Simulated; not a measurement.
# Au(111) / 3 layers Pt(111) / Au(111): resistance against film thickness, part 2 of 2

Aim: what a thin film of another metal adds to the resistance, first Au(111) / 3 layers Pt(111) / Au(111).

unnamed code; plane-wave DFT, PBE, PAW files; ballistic transport by layer matching (Landauer), zero bias.

So far. Step 2 (With 3 layers): The lead's potential steps by 7.7 meV from period to period, small in itself. The program estimates the junction's conductance to 2.9 % from the k-mesh, 0.6 % from the leads' distance from neutral and 3 % from their steps. Step 3 (With 5 layers, film layers 5): The conductance of the junction is 6.2e14 S/m², 3.8 % under the 6.5e14 S/m² of the last finished run, within the error estimates, leads' steps apart, of 2.9 and 3.9 %.

## 4. With 6 layers, film layers 6

The stack now holds 6 film layers; the k-mesh follows the cell, and the energies span -0.27 to 0.27 eV.

System of this step: Au(111) / 6 layers Pt(111) / Au(111). The cell holds 14 atoms: 8 Au and 6 Pt. Cell: a = 2.884 Å, b = 2.884 Å, c = 31.444 Å, α = 87.4°, β = 92.6°, γ = 120.0°. It derives from Au and Pt. Regions: lead, 8 atoms (8 Au); films, 6 atoms (6 Pt). The structure is stacked along c, and the current runs across the ab planes.

input.yaml reads:

```yaml
crystal:
  lattice:
    - [2.8837582304, 0.0, 0.0]
    - [-1.4418791152, 2.4974078859, 0.0]
    - [-1.4418791152, 0.8324692953, 31.3998005578]
  atoms:
    - { symbol: Au, position: [0.0124978434, 0.9875021566, 0.0374935301] }
    - { symbol: Au, position: [0.3708268634, 0.6291731366, 0.1124805903] }
    - { symbol: Au, position: [0.7291558835, 0.2708441165, 0.1874676505] }
    - { symbol: Au, position: [0.0874849036, 0.9125150964, 0.2624547108] }
    - { symbol: Pt, position: [0.4444300669, 0.5555699331, 0.3332902007] }
    - { symbol: Pt, position: [0.7999913735, 0.2000086265, 0.3999741204] }
    - { symbol: Pt, position: [0.15555268, 0.84444732, 0.4666580401] }
    - { symbol: Pt, position: [0.5111139866, 0.4888860134, 0.5333419599] }
    - { symbol: Pt, position: [0.8666752932, 0.1333247068, 0.6000258796] }
    - { symbol: Pt, position: [0.2222365998, 0.7777634002, 0.6667097993] }
    - { symbol: Au, position: [0.5791817631, 0.4208182369, 0.7375452892] }
    - { symbol: Au, position: [0.9375107832, 0.0624892168, 0.8125323495] }
    - { symbol: Au, position: [0.2958398032, 0.7041601968, 0.8875194097] }
    - { symbol: Au, position: [0.6541688233, 0.3458311767, 0.9625064699] }
kpoints:
  mp_grid: { grid: [15, 15, 1] }
hamiltonian:
  xc: pbe
scf:
  occupations: { method: fermi_dirac, width: 0.1 }
output:
  transmission:
    leads: [[0, 1]]
    kmesh: [30, 30]
    e_range: [-0.27, 0.27]
    de: 0.036
  write_potential: true
  write_density: true
  volumetric_format: npy
```

On the command line:

```bash
$ dft run input.yaml --threads 4 --pin off --max-ram 8192MiB --backend cpu --events-out ev --progress --plain --runs-dir out
```

Numbers of over 12 decimals in the logs are rounded to 6 here.

Output:

```text
[...]
Crystal: 14 atoms, lattice volume = 226.139 Å³
Basis set: ecut = 420 eV, 4419 PW (Γ)
Bands: 156, of which v1, the nominal top of the filled ones, is band 130 counted from 1 (129 counted from 0)
Symmetry: 4 space group operations
k-points: 64 of 225
[...]
--- Transmission ---
  basis      : 61 plane waves across, 54 finite elements along
  points     : 241, standing for a mesh of 30 x 30
[...]
filled         : 33.1 meV over the level at which it is neutral
    channels       : 7.966667e-1 a spin
[...]
slowest decay  : 0.0850 /Å at (0.0667, 0.0000)
  junction   : crystal 0 to crystal 0, 0.70 to 29.74 Å
    transmission   : 5.604539e-1 a spin
[...]
resistance     : 4.1791e-4 Ω µm² beyond half of each lead's own
[key lines of the parts left out:]
SCF converged after 9 iterations
Free energy (F): -180332.065777 eV
Fermi energy:    21.811220 eV
```

Run time: 2.3 min. Hardware: 4 threads of Arm Neoverse V2, shared host; peak memory 1.9 GiB; 8.2 min of CPU time.

Numbers from this step:

```yaml
free_energy: -180332.0658 eV
energy_at_zero_smearing: -180331.8956 eV
fermi_energy: 21.81 eV
step_of_the_lead_s_potential: 7.5 meV
lead_conductance_per_cell: 0.7945 G₀
conductance_of_the_junction: 6.30e14 S/m²
junction_conductance_per_cell: 0.5854 G₀
estimated_errors_of_the_junction_s_conductance: 0.1, 0, 4.6, 3.9, 3.6 % (energy step, band edges, k-mesh, leads' steps, distance from neutral)
area_resistance_that_the_stack_adds_contact_term_taken_off_spin_by_spin: 0.4179 fΩ m²
```

Per spin. Transmission, zone mean against energy, zero at the Fermi level:

| energy (eV) | transmission, zone mean |
| --- | --- |
| -0.270 | 0.610 |
| -0.234 | 0.627 |
| -0.198 | 0.630 |
| -0.162 | 0.647 |
| -0.126 | 0.658 |
| -0.090 | 0.656 |
| -0.054 | 0.626 |
| -0.018 | 0.588 |
| 0.018 | 0.560 |
| 0.054 | 0.557 |
| 0.090 | 0.557 |
| 0.126 | 0.575 |
| 0.162 | 0.604 |
| 0.198 | 0.615 |
| 0.234 | 0.641 |
| 0.270 | 0.663 |

The conductance of the junction is 6.3e14 S/m², 0.89 % over the 6.2e14 S/m² of the last finished run, within the error estimates, leads' steps apart, of 3.9 and 4.6 %.

## 5. With 8 layers, film layers 8

The stack now holds 8 film layers; the k-mesh follows the cell, and the energies span -0.27 to 0.27 eV.

System of this step: Au(111) / 8 layers Pt(111) / Au(111). The cell holds 16 atoms: 8 Au and 8 Pt. Its edges and angles: a = 2.884 Å, b = 2.884 Å, c = 35.626 Å, α = 92.3°, β = 87.7°, γ = 120.0°. It derives from Au and Pt. Regions: lead, 8 atoms (8 Au); films, 8 atoms (8 Pt). The structure is stacked along c, and the current runs across the ab planes.

input.yaml reads:

```yaml
crystal:
  lattice:
    - [2.8837582304, 0.0, 0.0]
    - [-1.4418791152, 2.4974078859, 0.0]
    - [1.4418791152, -0.8324692953, 35.5875241162]
  atoms:
    - { symbol: Au, position: [0.9889728269, 0.0110271731, 0.0330815193] }
    - { symbol: Au, position: [0.300251814, 0.699748186, 0.099244558] }
    - { symbol: Au, position: [0.6115308011, 0.3884691989, 0.1654075967] }
    - { symbol: Au, position: [0.9228097882, 0.0771902118, 0.2315706354] }
    - { symbol: Pt, position: [0.2353097882, 0.7646902118, 0.2940706354] }
    - { symbol: Pt, position: [0.5490308011, 0.4509691989, 0.3529075967] }
    - { symbol: Pt, position: [0.862751814, 0.137248186, 0.411744558] }
    - { symbol: Pt, position: [0.1764728269, 0.8235271731, 0.4705815193] }
    - { symbol: Pt, position: [0.4901938398, 0.5098061602, 0.5294184807] }
    - { symbol: Pt, position: [0.8039148527, 0.1960851473, 0.588255442] }
    - { symbol: Pt, position: [0.1176358656, 0.8823641344, 0.6470924033] }
    - { symbol: Pt, position: [0.4313568785, 0.5686431215, 0.7059293646] }
    - { symbol: Au, position: [0.7438568785, 0.2561431215, 0.7684293646] }
    - { symbol: Au, position: [0.0551358656, 0.9448641344, 0.8345924033] }
    - { symbol: Au, position: [0.3664148527, 0.6335851473, 0.900755442] }
    - { symbol: Au, position: [0.6776938398, 0.3223061602, 0.9669184807] }
kpoints:
  mp_grid: { grid: [15, 15, 1] }
hamiltonian:
  xc: pbe
scf:
  occupations: { method: fermi_dirac, width: 0.1 }
output:
  transmission:
    leads: [[0, 1]]
    kmesh: [30, 30]
    e_range: [-0.27, 0.27]
    de: 0.036
  write_potential: true
  write_density: true
  volumetric_format: npy
```

Output:

```text
[...]
Crystal: 16 atoms, lattice volume = 256.299 Å³
Basis set: ecut = 420 eV, 5021 PW (Γ)
Bands: 178, of which v1, the nominal top of the filled ones, is band 148 counted from 1 (147 counted from 0)
Symmetry: 4 space group operations
k-points: 64 of 225
[...]
--- Transmission ---
  basis      : 61 plane waves across, 61 finite elements along
  points     : 241, standing for a mesh of 30 x 30
[...]
filled         : 34.6 meV over the level at which it is neutral
    channels       : 7.966667e-1 a spin
[...]
slowest decay  : 0.0852 /Å at (-0.0667, 0.0667)
  junction   : crystal 0 to crystal 0, 0.70 to 33.93 Å
    transmission   : 5.914349e-1 a spin
[...]
resistance     : 3.8322e-4 Ω µm² beyond half of each lead's own
[key lines of the parts left out:]
SCF converged after 9 iterations
Free energy (F): -205377.950175 eV
Fermi energy:    21.993341 eV
```

Elapsed: 2.6 min, on 4 threads; peak memory 2.3 GiB; 9.6 min of CPU time.

This step gave:

* free energy: -205377.9502 eV
* energy at zero smearing: -205377.7286 eV
* Fermi energy: 21.99 eV
* step of the lead's potential: 8.3 meV
* conductance of the junction: 6.44e14 S/m²
* junction conductance per cell: 0.5985 G₀
* estimated errors of the junction's conductance: 0, 0, 4.2, 4.2, 1.7 % (energy step, band edges, k-mesh, leads' steps, distance from neutral)
* area resistance that the stack adds (contact term taken off, spin by spin): 0.3832 fΩ m²

Per spin. The transmission, zone mean by energy, zero at the Fermi level:

| energy (eV) | transmission, zone mean |
| --- | --- |
| -0.270 | 0.640 |
| -0.234 | 0.632 |
| -0.198 | 0.612 |
| -0.162 | 0.630 |
| -0.126 | 0.615 |
| -0.090 | 0.619 |
| -0.054 | 0.606 |
| -0.018 | 0.619 |
| 0.018 | 0.591 |
| 0.054 | 0.560 |
| 0.090 | 0.571 |
| 0.126 | 0.551 |
| 0.162 | 0.528 |
| 0.198 | 0.559 |
| 0.234 | 0.564 |
| 0.270 | 0.591 |

The conductance of the junction is 6.4e14 S/m², 2.2 % over the 6.3e14 S/m² of the last finished run, within the error estimates, leads' steps apart, of 4.6 and 4.2 %.

## 6. With 10 layers, film layers 10

The stack now holds 10 film layers; the k-mesh follows the cell, and the energies span -0.27 to 0.27 eV.

System of this step: Au(111) / 10 layers Pt(111) / Au(111). The cell holds 18 atoms: 8 Au and 10 Pt. Cell: a = 2.884 Å, b = 2.884 Å, c = 39.775 Å, α = 90.0°, β = 90.0°, γ = 120.0°. It derives from Au and Pt. Regions: lead, 8 atoms (8 Au); films, 10 atoms (10 Pt). The structure is stacked along c, and the current runs across the ab planes.

input.yaml reads:

```yaml
crystal:
  lattice:
    - [2.8837582304, 0.0, 0.0]
    - [-1.4418791152, 2.4974078859, 0.0]
    - [0.0, 0.0, 39.7752476746]
  atoms:
    - { symbol: Au, position: [0.0, 0.0, 0.0295985427] }
    - { symbol: Au, position: [0.3333333333, 0.6666666667, 0.0887956282] }
    - { symbol: Au, position: [0.6666666667, 0.3333333333, 0.1479927136] }
    - { symbol: Au, position: [0.0, 0.0, 0.2071897991] }
    - { symbol: Pt, position: [0.3333333333, 0.6666666667, 0.2631095076] }
    - { symbol: Pt, position: [0.6666666667, 0.3333333333, 0.3157518393] }
    - { symbol: Pt, position: [0.0, 0.0, 0.3683941709] }
    - { symbol: Pt, position: [0.3333333333, 0.6666666667, 0.4210365025] }
    - { symbol: Pt, position: [0.6666666667, 0.3333333333, 0.4736788342] }
    - { symbol: Pt, position: [0.0, 0.0, 0.5263211658] }
    - { symbol: Pt, position: [0.3333333333, 0.6666666667, 0.5789634975] }
    - { symbol: Pt, position: [0.6666666667, 0.3333333333, 0.6316058291] }
    - { symbol: Pt, position: [0.0, 0.0, 0.6842481607] }
    - { symbol: Pt, position: [0.3333333333, 0.6666666667, 0.7368904924] }
    - { symbol: Au, position: [0.6666666667, 0.3333333333, 0.7928102009] }
    - { symbol: Au, position: [0.0, 0.0, 0.8520072864] }
    - { symbol: Au, position: [0.3333333333, 0.6666666667, 0.9112043718] }
    - { symbol: Au, position: [0.6666666667, 0.3333333333, 0.9704014573] }
kpoints:
  mp_grid: { grid: [15, 15, 1] }
hamiltonian:
  xc: pbe
scf:
  occupations: { method: fermi_dirac, width: 0.1 }
output:
  transmission:
    leads: [[0, 1]]
    kmesh: [30, 30]
    e_range: [-0.27, 0.27]
    de: 0.036
  write_potential: true
  write_density: true
  volumetric_format: npy
```

Output:

```text
[...]
Crystal: 18 atoms, lattice volume = 286.458 Å³
Basis set: ecut = 420 eV, 5605 PW (Γ)
Bands: 200, of which v1, the nominal top of the filled ones, is band 166 counted from 1 (165 counted from 0)
Symmetry: 12 space group operations
[...]
k-points: 27 of 225
[...]
--- Transmission ---
  basis      : 61 plane waves across, 70 finite elements along
  points     : 91, standing for a mesh of 30 x 30
[...]
filled         : 32.2 meV over the level at which it is neutral
    channels       : 7.966667e-1 a spin
[...]
slowest decay  : 0.0849 /Å at (0.0667, 0.0000)
  junction   : crystal 0 to crystal 0, 0.70 to 38.12 Å
    transmission   : 5.636916e-1 a spin
[...]
resistance     : 4.1274e-4 Ω µm² beyond half of each lead's own
[key lines of the parts left out:]
SCF converged after 9 iterations
Free energy (F): -230423.849351 eV
Fermi energy:    22.137558 eV
```

It took 74 s on 4 threads; peak memory 1.9 GiB.

This step gave:

- free energy: -230423.8494 eV
- energy at zero smearing: -230423.5857 eV
- Fermi energy: 22.14 eV
- step of the lead's potential: 8.8 meV
- estimated errors of the lead's conductance: 0, 4.1, 0.3 % (band edges, k-mesh, distance from neutral)
- lead conductance per cell: 0.7944 G₀
- conductance of the junction: 6.32e14 S/m²
- junction conductance per cell: 0.5872 G₀
- estimated errors of the junction's conductance: 0.3, 0, 3.7, 7.6, 2.5 % (energy step, band edges, k-mesh, leads' steps, distance from neutral)
- area resistance that the stack adds (contact term taken off, spin by spin): 0.4127 fΩ m²

Per spin. Transmission, zone mean against energy, zero at the Fermi level:

| energy (eV) | transmission, zone mean |
| --- | --- |
| -0.270 | 0.638 |
| -0.234 | 0.618 |
| -0.198 | 0.637 |
| -0.162 | 0.633 |
| -0.126 | 0.647 |
| -0.090 | 0.642 |
| -0.054 | 0.605 |
| -0.018 | 0.611 |
| 0.018 | 0.564 |
| 0.054 | 0.576 |
| 0.090 | 0.553 |
| 0.126 | 0.561 |
| 0.162 | 0.582 |
| 0.198 | 0.547 |
| 0.234 | 0.579 |
| 0.270 | 0.579 |

The conductance of the junction is 6.3e14 S/m², 1.9 % under the 6.4e14 S/m² of the last finished run, within the error estimates, leads' steps apart, of 4.2 and 3.7 %.

## 7. Cost and result by level

Times are for 4 threads of Arm Neoverse V2, shared host. The series side by side:

| no. | film layers | area resistance that the stack adds (contact term taken off, spin by spin) (fΩ m²) | conductance of the junction (S/m²) | time | memory (GiB) |
| --- | --- | --- | --- | --- | --- |
| 1 | 3 | 0.3718 | 6.49e14 | 3.7 min | 1.3 |
| 2 | 5 | 0.4320 | 6.24e14 | 2 min | 1.7 |
| 3 | 6 | 0.4179 | 6.30e14 | 2.3 min | 1.9 |
| 4 | 8 | 0.3832 | 6.44e14 | 2.6 min | 2.3 |
| 5 | 10 | 0.4127 | 6.32e14 | 74 s | 1.9 |

## 8. With 5 layers

A repeat with a changed input, to see how far the result depends on it.

This step: plane-wave DFT, PBE, PAW files; ballistic transport by layer matching (Landauer), zero bias; changed: basis.ecutwfc = "40.4 Ry", hamiltonian.pseudopotentials = {"kind": "paw", "source": "dft"}.

System of this step: Au(111) / 5 layers Pt(111) / Au(111). The cell holds 13 atoms: 8 Au and 5 Pt. Cell: a = 2.884 Å, b = 2.884 Å, c = 29.353 Å, α = 92.8°, β = 87.2°, γ = 120.0°. It derives from Au and Pt. Regions: lead, 8 atoms (8 Au); films, 5 atoms (5 Pt). The structure is stacked along c, and the current runs across the ab planes.

input.yaml reads:

```yaml
crystal:
  lattice:
    - [2.8837582304, 0.0, 0.0]
    - [-1.4418791152, 2.4974078859, 0.0]
    - [1.4418791152, -0.8324692953, 29.3059387786]
  atoms:
    - { symbol: Au, position: [0.986609206, 0.013390794, 0.040172382] }
    - { symbol: Au, position: [0.2931609513, 0.7068390487, 0.120517146] }
    - { symbol: Au, position: [0.5997126967, 0.4002873033, 0.20086191] }
    - { symbol: Au, position: [0.906264442, 0.093735558, 0.281206674] }
    - { symbol: Pt, position: [0.2142989184, 0.7857010816, 0.3571032448] }
    - { symbol: Pt, position: [0.5238161259, 0.4761838741, 0.4285516224] }
    - { symbol: Pt, position: [0.8333333333, 0.1666666667, 0.5] }
    - { symbol: Pt, position: [0.1428505408, 0.8571494592, 0.5714483776] }
    - { symbol: Pt, position: [0.4523677483, 0.5476322517, 0.6428967552] }
    - { symbol: Au, position: [0.7604022247, 0.2395977753, 0.718793326] }
    - { symbol: Au, position: [0.06695397, 0.93304603, 0.79913809] }
    - { symbol: Au, position: [0.3735057153, 0.6264942847, 0.879482854] }
    - { symbol: Au, position: [0.6800574607, 0.3199425393, 0.959827618] }
kpoints:
  mp_grid: { grid: [15, 15, 1] }
hamiltonian:
  xc: pbe
  pseudopotentials: { kind: paw, source: dft }
scf:
  occupations: { method: fermi_dirac, width: 0.1 }
output:
  transmission:
    leads: [[0, 1]]
    kmesh: [30, 30]
    e_range: [-0.27, 0.27]
    de: 0.036
  write_potential: true
  write_density: true
  volumetric_format: npy
basis:
  ecutwfc: "40.4 Ry"
```

Output:

```text
Warning: basis.ecutwfc = 549.670002 eV is below the records' recommended 617 eV, and the density's cutoff is lower with it unless basis.ecutrho_ratio is high enough to keep the records' density cutoff: compare with a run at a higher cutoff
[...]
Crystal: 13 atoms, lattice volume = 211.059 Å³
Basis set: ecut = 549.670002 eV, 6293 PW (Γ)
Bands: 146, of which v1, the nominal top of the filled ones, is band 121 counted from 1 (120 counted from 0)
Symmetry: 4 space group operations
k-points: 64 of 225
[...]
SCF iter   1: F=—  HF=-168215.530814 eV  |F-HF|=—  |Δ(HF+E_count)|=         —  Δρ=1.09e-1  dr2=4.16e2  ethr=3.10e-3  ⟨swp⟩=4.6  Hψ=27129  notcnv=0  defer=309
[...]
SCF iter  11: F=-168206.670275 eV  HF=-168206.670275 eV  |F-HF|=5.99e-8  |Δ(HF+E_count)|=   1.50e-8  Δρ=3.23e-6  dr2=7.02e-8  ethr=4.13e-11  ⟨swp⟩=10.1  Hψ=36554  notcnv=0
SCF 1 converged in 11 iterations: F = -168206.670275 eV  dr2 = 7.02e-8
[...]
transmission: 1760 of 17593 steps passed
transmission: 3519 of 17593 steps passed
[...]
transmission: 17593 of 17593 steps passed
SCF converged after 11 iterations
Free energy (F): -168206.670275 eV
[...]
Internal energy: -168206.372172 eV  (E = F + TS)
E sigma→0 (E₀):  -168206.521223 eV
Entropy (-TS):   -0.298103 eV (-22.931 meV/atom)
Fermi energy:    21.785190 eV
[...]
--- Band table (eV; the first three rows and the last of 64) ---
  k-point 0: bands = [... 117 lower, 19.6798, 19.9992, 19.9992, 20.1818, 20.1819, 20.3574, 20.3575, 20.7579, ... 21 higher]
  k-point 1: bands = [... 117 lower, 19.8349, 19.9049, 20.0943, 20.2741, 20.3293, 20.3657, 20.6143, 20.7766, ... 21 higher]
  k-point 2: bands = [... 117 lower, 19.8938, 19.9027, 20.0364, 20.3132, 20.3597, 20.5594, 20.9604, 21.2820, ... 21 higher]
  k-point 63: bands = [... 117 lower, 21.7747, 21.7792, 21.9497, 22.2283, 22.3037, 22.8256, 23.0916, 23.1717, ... 21 higher]
--- Transmission ---
  basis      : 85 plane waves across, 73 finite elements along
  points     : 241, standing for a mesh of 30 x 30
[...]
filled         : 32.1 meV over the level at which it is neutral
    channels       : 7.966667e-1 a spin
[...]
slowest decay  : 0.0844 /Å at (0.0667, 0.0000)
  junction   : crystal 0 to crystal 0, 0.00 to 26.95 Å
    transmission   : 5.676396e-1 a spin
[...]
resistance     : 4.3107e-4 Ω µm² beyond half of each lead's own
```

The job ended after 6.1 min (4 threads; peak memory 2.4 GiB).

This step gave:

```
free energy                                                                : -168206.6703 eV
energy at zero smearing                                                    : -168206.5212 eV
Fermi energy                                                               : 21.79 eV
step of the lead's potential                                               : 7.8 meV
estimated errors of the lead's conductance                                 : 0, 4.1, 0.4 % (band edges, k-mesh, distance from neutral)
lead conductance per cell                                                  : 0.7943 G₀
conductance of the junction                                                : 6.24e14 S/m²
junction conductance per cell                                              : 0.5805 G₀
estimated errors of the junction's conductance                             : 0, 0, 3.9, 4.1, 2.1 % (energy step, band edges, k-mesh, leads' steps, distance from neutral)
area resistance that the stack adds (contact term taken off, spin by spin) : 0.4311 fΩ m²
```

Per spin. The transmission, zone mean by energy, zero at the Fermi level:

| energy (eV) | transmission, zone mean |
| --- | --- |
| -0.270 | 0.715 |
| -0.234 | 0.669 |
| -0.198 | 0.656 |
| -0.162 | 0.615 |
| -0.126 | 0.622 |
| -0.090 | 0.637 |
| -0.054 | 0.596 |
| -0.018 | 0.576 |
| 0.018 | 0.568 |
| 0.054 | 0.574 |
| 0.090 | 0.570 |
| 0.126 | 0.564 |
| 0.162 | 0.596 |
| 0.198 | 0.624 |
| 0.234 | 0.622 |
| 0.270 | 0.575 |

The conductance of the junction is unchanged within 0.05 %.

## 9. What came out

* area resistance, 3 layers: 0.372 fΩ m²
* area resistance, 5 layers: 0.432 fΩ m²
* area resistance, 6 layers: 0.418 fΩ m²
* area resistance, 8 layers: 0.383 fΩ m²
* area resistance, 10 layers: 0.413 fΩ m²

In words: The stack adds 0.37 fΩ m² with 3 layers and 0.41 fΩ m² with 10. From 5 layers on no step exceeds the two runs' error estimates together, as expected where only the two interfaces scatter; half the mean, 0.21 fΩ m², is a rough coherent figure for one interface. Atoms sit on ideal sites and aren't relaxed. Spin-orbit coupling is left out, which matters for Au and Pt. Pt(111) is stretched by 4.0 % in plane to fit Au(111), at its own atomic volume.

[Logs are printed without paths, hosts, clocks, repeated set-up lines and the standing remarks that a program may print on its own settings, such as how far it seeks lower states.]

[Hosts, paths, dates, database ids (printed as entryN), source tags and the programs' standing remarks are cut or masked in the printed files.]
